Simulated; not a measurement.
**Ru/BeO/Pd: conductance against the thickness of the layer**

Aim: the conductance of Ru/BeO/Pd junctions as the barrier thickens. The lower electrode is Ru hcp(0001), the upper one Pd fcc(111); the barrier is BeO wurtzite(0001) (whole bilayers). In the first transport cell, after relaxation, the nearest pair of electrode and barrier is Ru–O at 2.15 Å, along the normal, at the lower face and Pd–Be at 2.39 Å, along the normal, at the upper one. All share a net of side 2.72 Å, which strains the lower electrode by +0.0 %, the upper one by -2.4 % and the barrier by +0.4 %, against typed lattice constants near PBE's. The first steps treat the bulk electrodes alone.

Method: PBE DFT, plane waves, PAW files, in the first sound run; inputs show where later runs differ.

### Step 1. The structure

The structure is hexagonal, space group P6_3/mmc (No. 194). The conventional cell has a = 2.720 Å, b = 2.720 Å, c = 4.290 Å, α = 90.00°, β = 90.00°, γ = 120.00°. Nearest to Ru lie 12 Ru at 2.66 to 2.72 Å.

### Step 2. The strained electrode, 2 atoms, electrode Ru hcp(0001)

The electrode is held to the junction's net and relaxed along the normal; its spacing is used for the ideal lead layers.

Input file input.yaml:

```yaml
crystal:
  lattice:
    - [2.72, 0.0, 0.0]
    - [-1.36, 2.3555890983, 0.0]
    - [0.0, 0.0, 4.29]
  atoms:
    - { symbol: Ru, position: [0.0, 0.0, 0.0] }
    - { symbol: Ru, position: [0.3333333333, 0.6666666667, 0.5] }
kpoints:
  mp_grid: { grid: [18, 18, 7] }
scf:
  occupations: { method: fermi_dirac, width: 0.1 }
  max_iter: 150
hamiltonian:
  xc: pbe
relax:
  f_tol: 0.01
  max_steps: 40
  cell: { fix: [a, b, angles] }
```

The run is started by

```sh
> dft run input.yaml --threads 4 --pin off --max-ram 12288MiB --backend cpu --events-out ev --progress --plain --runs-dir out
```

Numbers of over 12 decimals in the logs are rounded to 6 here.

The program printed:

```text
Engine: dft, aarch64-unknown-linux-gnu
Pseudopotentials: kind: paw
Pseudopotential: Ru, paw, valence charge 16, recommended cutoff 420 eV (normal), Ru.paw
Functional definition: PBE
  parameter kappa = 0.804
  parameter beta = 0.066725
  exchange = pbe_x(kappa = kappa, mu = beta*pi^2/3)
  correlation = pbe_c(beta = beta)
Crystal: 2 atoms, lattice volume = 27.487 Å³
Basis set: ecut = 420 eV, 537 PW (Γ), exchange–correlation on 40×40×60 points (8 copies of the dense FFT grid, shifted against one another)
Bands: 20, of which v1, the nominal top of the filled ones, is band 16 counted from 1 (15 counted from 0)
Symmetry: 24 space group operations
Space group: P63/mmc (ITA 194), of the structure as read, at distance tolerance 3.0e-5 Å
k-points: 148 of 2268
Non-local potential: Ru, projectors of the file, l = 0: 3, l = 1: 2, l = 2: 2, l = 3: 1
PAW form: soft (Blöchl's): semilocal exchange-correlation on the pseudo side does not see the compensation charge
PAW one-centre angular grid: Ru, 590 points (default); XC on 64 Gauss nodes
Initial density: superposition of atomic densities (neutral atoms: chi_scale 0, normalization atom), corrected by the library's trained network
Initial wavefunctions: pseudopotential atomic-orbital guess
Functional: x = pbe(κ = 0.804, μ = 0.219515), c = pbe(β = 0.066725)
SCF iter   1: F=—  HF=-11757.399396 eV  |F-HF|=—  |Δ(HF+E_count)|=         —  Δρ=6.42e-3  dr2=2.22e-3  ethr=1.77e-3  ⟨swp⟩=5.0  Hψ=11447  notcnv=0
preconditioner: auto → none  [metal: Δε(μ)=0.041 eV  Ē_g=5.742 eV  σ=0.100 eV  W_gap=0.10  n_scr=8 (ndim 8)  ℏωp=28.3 eV  f_vac=0.000  D(μ)=1.76/eV (n_scr^D=22)  sad-step TF]
SCF iter   2: F=—  HF=-11757.402030 eV  |F-HF|=—  |Δ(HF+E_count)|=   2.63e-3  Δρ=3.79e-3  dr2=8.12e-4  ethr=6.93e-6  ⟨swp⟩=2.0  Hψ=6453  notcnv=0
SCF iter   3: F=—  HF=-11757.403145 eV  |F-HF|=—  |Δ(HF+E_count)|=   1.11e-3  Δρ=2.57e-4  dr2=2.82e-6  ethr=2.54e-6  ⟨swp⟩=2.0  Hψ=4095  notcnv=0
SCF iter   4: F=—  HF=-11757.403183 eV  |F-HF|=—  |Δ(HF+E_count)|=   3.83e-5  Δρ=1.03e-4  dr2=4.61e-7  ethr=8.82e-9  ⟨swp⟩=2.0  Hψ=5288  notcnv=0
iter 5 did not close the SCF: its close was put off for the readings that it lacked (scf_convergence_deferred on its scf_iter line)
SCF iter   5: F=-11757.403184 eV  HF=-11757.403184 eV  |F-HF|=6.91e-8  |Δ(HF+E_count)|=   8.91e-7  Δρ=2.07e-5  dr2=8.09e-8  ethr=1.44e-9  ⟨swp⟩=2.0  Hψ=5095  notcnv=0
SCF iter   6: F=-11757.403184 eV  HF=-11757.403184 eV  |F-HF|=1.15e-9  |Δ(HF+E_count)|=   2.71e-8  Δρ=3.73e-6  dr2=2.61e-9  ethr=2.53e-10  ⟨swp⟩=2.0  Hψ=10812  notcnv=0
SCF 1 converged in 6 iterations: F = -11757.403184 eV  dr2 = 2.61e-9
  greatest PAW one-centre occupation: 0.998 electrons in one spin orbital (limit 2), on the Ru atom at site 1 (counted from 0), in its partial waves of l = 0
relax step   1: F+E_penalty+E_count = -11757.40318382 eV  Δ(F+E_penalty+E_count) = +0.000e0 eV  max|allowed force component| = 6.939e-17 eV/Å  Δτ_max = 0.0000 Å  P = +0.751 GPa  Ω = 27.487 Å³  fix = [a, b, alpha, beta, gamma]  reactions: a +0.554, b +0.554 GPa  (6 SCF iters, dr2 threshold 1.00e-7 eV, accepted)
Crystal: 2 atoms, lattice volume = 27.576 Å³
Initial density: handed on by an earlier stage of this run
Initial wavefunctions: those handed on with the density
iter 1 solved again at ethr=9.89e-8 eV; its pass at ethr=3.10e-3 eV (dr2=3.16e-5 eV) is discarded
SCF iter   1: F=—  HF=-11757.403176 eV  |F-HF|=—  |Δ(HF+E_count)|=         —  Δρ=3.21e-4  dr2=1.66e-5  ethr=9.89e-8  ⟨swp⟩=3.3  Hψ=16252  notcnv=0
preconditioner: auto → none  [metal: Δε(μ)=0.047 eV  Ē_g=5.716 eV  σ=0.100 eV  W_gap=0.12  n_scr=8 (ndim 8)  ℏωp=28.3 eV  f_vac=0.000  D(μ)=1.76/eV (n_scr^D=22)]
SCF iter   2: F=—  HF=-11757.403210 eV  |F-HF|=—  |Δ(HF+E_count)|=   3.41e-5  Δρ=1.45e-4  dr2=2.11e-6  ethr=5.19e-8  ⟨swp⟩=2.1  Hψ=4065  notcnv=0
iter 3 did not close the SCF: its close was put off for the readings that it lacked (scf_convergence_deferred on its scf_iter line)
SCF iter   3: F=-11757.403211 eV  HF=-11757.403211 eV  |F-HF|=1.76e-8  |Δ(HF+E_count)|=   3.41e-7  Δρ=3.32e-5  dr2=1.55e-7  ethr=6.59e-9  ⟨swp⟩=1.3  Hψ=3456  notcnv=0
iter 4 did not close the SCF: its close was put off for the readings that it lacked (scf_convergence_deferred on its scf_iter line)
SCF iter   4: F=-11757.403211 eV  HF=-11757.403211 eV  |F-HF|=5.44e-10  |Δ(HF+E_count)|=   1.99e-8  Δρ=4.40e-6  dr2=1.13e-9  ethr=4.85e-10  ⟨swp⟩=2.1  Hψ=4271  notcnv=0
iter 5 did not close the SCF: its close was put off for the readings that it lacked (scf_convergence_deferred on its scf_iter line)
SCF iter   5: F=-11757.403211 eV  HF=-11757.403211 eV  |F-HF|=7.28e-12  |Δ(HF+E_count)|=  5.26e-10  Δρ=4.06e-7  dr2=1.61e-11  ethr=3.55e-12  ⟨swp⟩=2.0  Hψ=5122  notcnv=0
SCF iter   6: F=-11757.403211 eV  HF=-11757.403211 eV  |F-HF|=0.00e0  |Δ(HF+E_count)|=    0.00e0  Δρ=8.90e-8  dr2=5.41e-13  ethr=1.00e-12  ⟨swp⟩=1.0  Hψ=6517  notcnv=0
SCF 2 converged in 6 iterations: F = -11757.403211 eV  dr2 = 5.41e-13
relax step   2: F+E_penalty+E_count = -11757.40321063 eV  Δ(F+E_penalty+E_count) = -2.681e-5 eV  max|allowed force component| = 7.112e-17 eV/Å  Δτ_max = 0.0000 Å  P = -0.301 GPa  Ω = 27.576 Å³  energy of the carried Pulay correction = -4.147e-5 eV  fix = [a, b, alpha, beta, gamma]  reactions: a -0.006, b -0.006 GPa  (6 SCF iters, dr2 threshold 2.00e-7 eV, accepted)
Crystal: 2 atoms, lattice volume = 27.537 Å³
iter 1 solved again at ethr=2.06e-8 eV; its pass at ethr=3.10e-3 eV (dr2=6.58e-6 eV) is discarded
SCF iter   1: F=—  HF=-11757.403303 eV  |F-HF|=—  |Δ(HF+E_count)|=         —  Δρ=1.40e-4  dr2=3.17e-6  ethr=2.06e-8  ⟨swp⟩=3.2  Hψ=15992  notcnv=0
preconditioner: auto → none  [metal: Δε(μ)=0.045 eV  Ē_g=5.728 eV  σ=0.100 eV  W_gap=0.11  n_scr=8 (ndim 8)  ℏωp=28.3 eV  f_vac=0.000  D(μ)=1.76/eV (n_scr^D=22)]
SCF iter   2: F=—  HF=-11757.403338 eV  |F-HF|=—  |Δ(HF+E_count)|=   3.58e-5  Δρ=6.34e-5  dr2=3.99e-7  ethr=9.90e-9  ⟨swp⟩=2.1  Hψ=4103  notcnv=0
iter 3 did not close the SCF: its close was put off for the readings that it lacked (scf_convergence_deferred on its scf_iter line)
SCF iter   3: F=-11757.403338 eV  HF=-11757.403338 eV  |F-HF|=3.46e-9  |Δ(HF+E_count)|=   6.78e-8  Δρ=1.47e-5  dr2=3.04e-8  ethr=1.25e-9  ⟨swp⟩=1.3  Hψ=3535  notcnv=0
iter 4 did not close the SCF: its close was put off for the readings that it lacked (scf_convergence_deferred on its scf_iter line)
SCF iter   4: F=-11757.403338 eV  HF=-11757.403338 eV  |F-HF|=1.09e-10  |Δ(HF+E_count)|=   3.92e-9  Δρ=1.88e-6  dr2=2.06e-10  ethr=9.51e-11  ⟨swp⟩=2.1  Hψ=4255  notcnv=0
iter 5 did not close the SCF: its close was put off for the readings that it lacked (scf_convergence_deferred on its scf_iter line)
SCF iter   5: F=-11757.403338 eV  HF=-11757.403338 eV  |F-HF|=1.82e-12  |Δ(HF+E_count)|=  1.06e-10  Δρ=1.80e-7  dr2=2.56e-12  ethr=1.00e-12  ⟨swp⟩=2.4  Hψ=4808  notcnv=0
SCF iter   6: F=-11757.403338 eV  HF=-11757.403338 eV  |F-HF|=5.46e-12  |Δ(HF+E_count)|=  3.64e-12  Δρ=3.78e-8  dr2=1.39e-13  ethr=1.00e-12  ⟨swp⟩=1.0  Hψ=6512  notcnv=0
SCF 3 converged in 6 iterations: F = -11757.403338 eV  dr2 = 1.39e-13
relax step   3: F+E_penalty+E_count = -11757.40333838 eV  Δ(F+E_penalty+E_count) = -1.277e-4 eV  max|allowed force component| = 5.551e-17 eV/Å  Δτ_max = 0.0000 Å  P = +0.156 GPa  Ω = 27.537 Å³  energy of the carried Pulay correction = -2.333e-5 eV  fix = [a, b, alpha, beta, gamma]  reactions: a +0.237, b +0.237 GPa  (6 SCF iters, dr2 threshold 2.00e-7 eV, accepted)
Initial wavefunctions: pseudopotential atomic-orbital guess (no wavefunctions were taken with the density)
iter 1 solved again at ethr=1.47e-8 eV; its pass at ethr=3.10e-3 eV (dr2=4.71e-6 eV) is discarded
SCF iter   1: F=—  HF=-11757.403327 eV  |F-HF|=—  |Δ(HF+E_count)|=         —  Δρ=8.99e-6  dr2=2.41e-9  ethr=1.47e-8  ⟨swp⟩=3.0  Hψ=20806  notcnv=0
preconditioner: auto → none  [metal: Δε(μ)=0.045 eV  Ē_g=5.727 eV  σ=0.100 eV  W_gap=0.11  n_scr=8 (ndim 8)  ℏωp=28.3 eV  f_vac=0.000  D(μ)=1.76/eV (n_scr^D=22)]
SCF iter   2: F=—  HF=-11757.403362 eV  |F-HF|=—  |Δ(HF+E_count)|=   3.52e-5  Δρ=4.69e-6  dr2=6.16e-10  ethr=7.52e-12  ⟨swp⟩=2.8  Hψ=6096  notcnv=0
SCF iter   3: F=—  HF=-11757.403362 eV  |F-HF|=—  |Δ(HF+E_count)|=   4.19e-9  Δρ=1.06e-6  dr2=6.04e-11  ethr=1.92e-12  ⟨swp⟩=2.0  Hψ=3966  notcnv=0
iter 4 did not close the SCF: its close was put off for the readings that it lacked (scf_convergence_deferred on its scf_iter line)
SCF iter   4: F=-11757.403362 eV  HF=-11757.403362 eV  |F-HF|=3.64e-12  |Δ(HF+E_count)|=  2.33e-10  Δρ=1.43e-7  dr2=1.65e-12  ethr=1.00e-12  ⟨swp⟩=1.0  Hψ=2960  notcnv=0
iter 5 did not close the SCF: its close was put off for the readings that it lacked (scf_convergence_deferred on its scf_iter line)
SCF iter   5: F=-11757.403362 eV  HF=-11757.403362 eV  |F-HF|=3.64e-12  |Δ(HF+E_count)|=  7.28e-12  Δρ=5.20e-8  dr2=1.81e-13  ethr=1.00e-12  ⟨swp⟩=1.0  Hψ=2960  notcnv=0
iter 6 did not close the SCF: its close was put off for the readings that it lacked (scf_convergence_deferred on its scf_iter line)
SCF iter   6: F=-11757.403362 eV  HF=-11757.403362 eV  |F-HF|=1.82e-12  |Δ(HF+E_count)|=  3.64e-12  Δρ=9.93e-9  dr2=1.75e-14  ethr=1.00e-12  ⟨swp⟩=1.0  Hψ=2960  notcnv=0
iter 7 did not close the SCF: its close was put off for the readings that it lacked (scf_convergence_deferred on its scf_iter line)
SCF iter   7: F=-11757.403362 eV  HF=-11757.403362 eV  |F-HF|=0.00e0  |Δ(HF+E_count)|=    0.00e0  Δρ=1.11e-9  dr2=1.07e-16  ethr=1.00e-12  ⟨swp⟩=1.0  Hψ=2960  notcnv=0
SCF iter   8: F=-11757.403362 eV  HF=-11757.403362 eV  |F-HF|=1.82e-12  |Δ(HF+E_count)|=  1.82e-12  Δρ=6.11e-10  dr2=3.86e-17  ethr=1.00e-12  ⟨swp⟩=2.0  Hψ=8641  notcnv=0
SCF 4 converged in 8 iterations: F = -11757.403362 eV  dr2 = 3.86e-17
relax step   4: F+E_penalty+E_count = -11757.40336219 eV  Δ(F+E_penalty+E_count) = -2.382e-5 eV  max|allowed force component| = 5.551e-17 eV/Å  Δτ_max = 0.0000 Å  P = +0.155 GPa  Ω = 27.537 Å³  fix = [a, b, alpha, beta, gamma]  reactions: a +0.236, b +0.236 GPa  stress off target by 8.41e-3 GPa on what of the cell is left free  SCF on the basis re-selected at this cell (its energy is not comparable with the rows above)  (8 SCF iters)
basis re-selected at this cell: Δ(F+E_penalty+E_count) = -2.382e-5 eV, ΔP = -0.002 GPa vs the last step (what re-selecting the basis moved, of the pressure what is left beyond the Pulay correction that the steps carried, after the strain that the cell walked since its last selection, with what the two solves' SCF thresholds leave and, on support functions, any second-order correction that the steps lacked; it is no m [...]
SCF converged after 8 iterations
Free energy (F): -11757.403362 eV
Harris-Foulkes:  -11757.403362 eV  (|F-HF|=1.82e-12)
Internal energy: -11757.345776 eV  (E = F + TS)
E sigma→0 (E₀):  -11757.374569 eV
Entropy (-TS):   -0.057586 eV (-28.793 meV/atom)
Fermi energy:    23.136031 eV
--- Per-component energies (eV) ---
  E_band       = -117.563653
  E_kinetic    = 1027.696322
  E_local      = -2544.763151  (includes V_loc(G=0)·N_el)
  E_nonlocal   = 685.839873
  E_hartree    = 817.540995
  E_xc         = -381.002453
  E_vxc        = -478.330598  (∫ρ·V_xc dr)
  E_paw        = -6921.305468  (= ΣΔE_a)
  E_vpaw       = -443.087710  (= ΣTr[D̂ρ^β])
  E_aug_tail   = -0.000378  (compensation charges beyond the density's cutoff)
  E_ewald      = -4441.351516
  E_smearing   = -0.057586  (= −TS)
  E_closure    = -0.000000  (closes the sum)
  Σ components = -11757.403362   (vs F -11757.403362, Δ=0.00e0)
--- Forces (eV/Å), atoms counted from 1 ---
  atom   1  Ru     0.00000000     0.00000000     0.00000000
  atom   2  Ru    -0.00000000    -0.00000000     0.00000000
  max |Σ_I F_I| component: 0.00e0 eV/Å
--- Stress (GPa, compression-positive) ---
        0.236461       0.000000       0.000000
       -0.000000       0.236461       0.000000
        0.000000       0.000000      -0.008406
  P = ⅓ Tr σ = 0.1548 GPa (1.548 kbar)
--- Band table (eV; the first three rows and the last of 148) ---
  k-point 0: bands = [... 12 lower, 20.7656, 21.2479, 21.2479, 21.7493, 21.7493, 24.2820, 24.2820, 24.4144]
  k-point 1: bands = [... 12 lower, 20.6558, 21.1183, 21.1183, 22.0465, 22.0465, 23.6874, 24.2903, 24.2903]
  k-point 2: bands = [... 12 lower, 20.4062, 20.8220, 20.8220, 22.1904, 22.6733, 22.6733, 24.2138, 24.2138]
  k-point 147: bands = [... 12 lower, 20.4463, 20.4463, 21.8578, 22.2009, 24.3161, 24.3161, 31.3367, 31.3367]
--- Relaxed structure (3 steps of the walk, 3 accepted, 1 SCFs on fresh bases) ---
  F+E_penalty+E_count = -11757.40336219 eV   max|allowed force component| = 5.551e-17 eV/Å   (the final SCF, on the basis selected at the relaxed cell)
  cell:  # Å, volume = 27.5370 Å³
    - [2.720000, 0, 0]
    - [-1.360000, 2.355589, 0]
    - [0, 0, 4.297823]
  atoms:
    - { symbol: Ru, position: [9.251858539620035e-18, -5.08852219630634e-17, 0] }
    - { symbol: Ru, position: [0.333333, 0.666667, 0.5] }
```

Wall time 3.7 s (4 threads of Arm Neoverse V2, shared host); peak memory 0.37 GiB; 12 s of CPU time.

Relaxation path:

| step | energy less that of the first step (eV) | largest force component (eV/Å) | pressure (GPa) | volume (Å³) |
| --- | --- | --- | --- | --- |
| 1 | 0.0000 | 0.0000 | 0.75 | 27.49 |
| 2 | 0.0000 | 0.0000 | -0.30 | 27.58 |
| 3 | -0.0002 | 0.0000 | 0.16 | 27.54 |
| 4* | -0.0002 | 0.0000 | 0.15 | 27.54 |

Relaxation steps marked * repeat the geometry before them on a plane-wave basis chosen anew for their cell, so energy and pressure can jump there.

Forces are held to the 24 operations that the run works with; a distortion that breaks them can't arise in this run.

| conventional cell, symmetrised | before | after | change |
| --- | --- | --- | --- |
| a (Å) | 2.720 | 2.720 | +0.0 % |
| b (Å) | 2.720 | 2.720 | +0.0 % |
| c (Å) | 4.290 | 4.298 | +0.2 % |
| volume (Å³/atom) | 13.74 | 13.77 | +0.2 % |

Final coordinates:

```
Ru
1.0
     2.72000    0.00000    0.00000
    -1.36000    2.35559    0.00000
     0.00000    0.00000    4.29782
Ru
2
Direct
  0.00000 0.00000 0.00000
  0.33333 0.66667 0.50000
```

Numbers from this step:

- free energy: -11757.4034 eV
- Fermi energy: 23.14 eV
- pressure: 0.1548 GPa

(Part 1 of 6 ends here.)

[Logs are printed without paths, hosts, clocks, repeated set-up lines and the standing remarks that a program may print on its own settings, such as how far it seeks lower states.]

[Hosts, paths, dates, database ids (printed as entryN), source tags and the programs' standing remarks are cut or masked in the printed files.]
